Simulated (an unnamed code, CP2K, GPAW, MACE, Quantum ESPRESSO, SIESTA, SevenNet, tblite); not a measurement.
**A faulty GPAW run on random packing of Ge3N4 (70 atoms)**

Program: GPAW 26.7.0, a calculation on a cell of 30 Ge and 40 N, 14.1 Å³ an atom.

run.py

```python
import numpy as np
from ase.io import read
from gpaw import GPAW, FermiDirac

atoms = read("structure.xyz")
atoms.calc = GPAW(
    mode="lcao",
    basis="dzp",
    h=0.18,
    xc="PBE",
    kpts={"size": (1, 1, 1), "gamma": True},
    occupations=FermiDirac(0.05),
    maxiter=60,
    symmetry={"point_group": False},
    nbands=155,
    txt="gpaw.txt",
)
energy = atoms.get_potential_energy(force_consistent=True)
forces = atoms.get_forces()
print(f"energy {energy:.6f} eV")
print("forces (eV/A)")
for i, (a, f) in enumerate(zip(atoms, forces)):
    print(f"{i:4d} {a.symbol:2s} {f[0]:10.5f} {f[1]:10.5f} {f[2]:10.5f}")
print(f"Fermi level {atoms.calc.get_fermi_level():.4f} eV")
for k in range(len(atoms.calc.get_ibz_k_points())):
    for s in range(atoms.calc.get_number_of_spins()):
        e = atoms.calc.get_eigenvalues(kpt=k, spin=s)
        n = np.searchsorted(e, atoms.calc.get_fermi_level())
        print(f"k {k} spin {s} levels about the Fermi level:", np.round(e[max(n - 6, 0):n], 4).tolist(), "|", np.round(e[n:n + 6], 4).tolist())
```

structure.xyz

```xyz
70
Lattice="9.94600 0.00000 0.00000 0.00000 9.94600 0.00000 0.00000 0.00000 9.94600" Properties=species:S:1:pos:R:3 pbc="T T T"
Ge 4.22596 0.14163 6.41079
Ge 2.42951 5.58408 8.95180
Ge 4.37415 8.55744 3.12672
Ge 2.83262 2.91537 8.44933
Ge 0.16829 0.73481 8.29218
Ge 8.36787 0.99380 0.48536
Ge 7.44597 2.05882 4.80362
Ge 9.21387 4.03221 2.26819
Ge 6.85220 7.46766 4.60052
Ge 1.79993 3.42640 6.01295
[... 56 atom lines left out ...]
N 7.63236 2.99902 3.11837
N 1.51786 5.45031 6.66422
N 0.34155 2.13948 0.25223
N 6.38096 9.61291 2.50351
```

Command:

```console
> OMP_NUM_THREADS=1 python run.py > output.txt
```

What it wrote:

```text
ValueError: Too few bands!  Electrons: 320.0, bands: 155
```

gpaw.txt:

```text
Input parameters:
  mode=LCAO(),
  basis={'default': 'dzp'},
  h=0.18,
  kpts=MonkhorstPack(size=(1, 1, 1), gamma=True),
  maxiter=60,
  nbands=155,
  occupations=Occupations(name='fermi-dirac', width=0.05, fixmagmom=False),
  symmetry=Symmetry(point_group=False),
  xc=XC(name='PBE')
timing:  # [seconds]
```

Wall time 1.4 s (1 thread of Intel Xeon Platinum 8375C at 2.90GHz (Ice Lake), shared host); peak memory 0.11 GiB.

Banners, paths, timers and routine set-up lines are dropped from the logs unmarked, and long logs keep their key lines alone; longer cuts are marked.

Q: Find the fault and mend it.

Too few bands: bands 155. Mend: ask for at least half as many bands as electrons, and some more for the smearing.

The program stopped at the start.

[Also dropped from logs without a mark: logging warnings of Python, and SIESTA's first energy breakdown and zero terms.]

[Logs are printed without paths, hosts, clocks, repeated set-up lines and the standing remarks that a program may print on its own settings, such as how far it seeks lower states.]

[Hosts, paths, dates, database ids (printed as entryN), source tags and the programs' standing remarks are cut or masked in the printed files.]

[This study's Quantum ESPRESSO runs used version 7.5.]
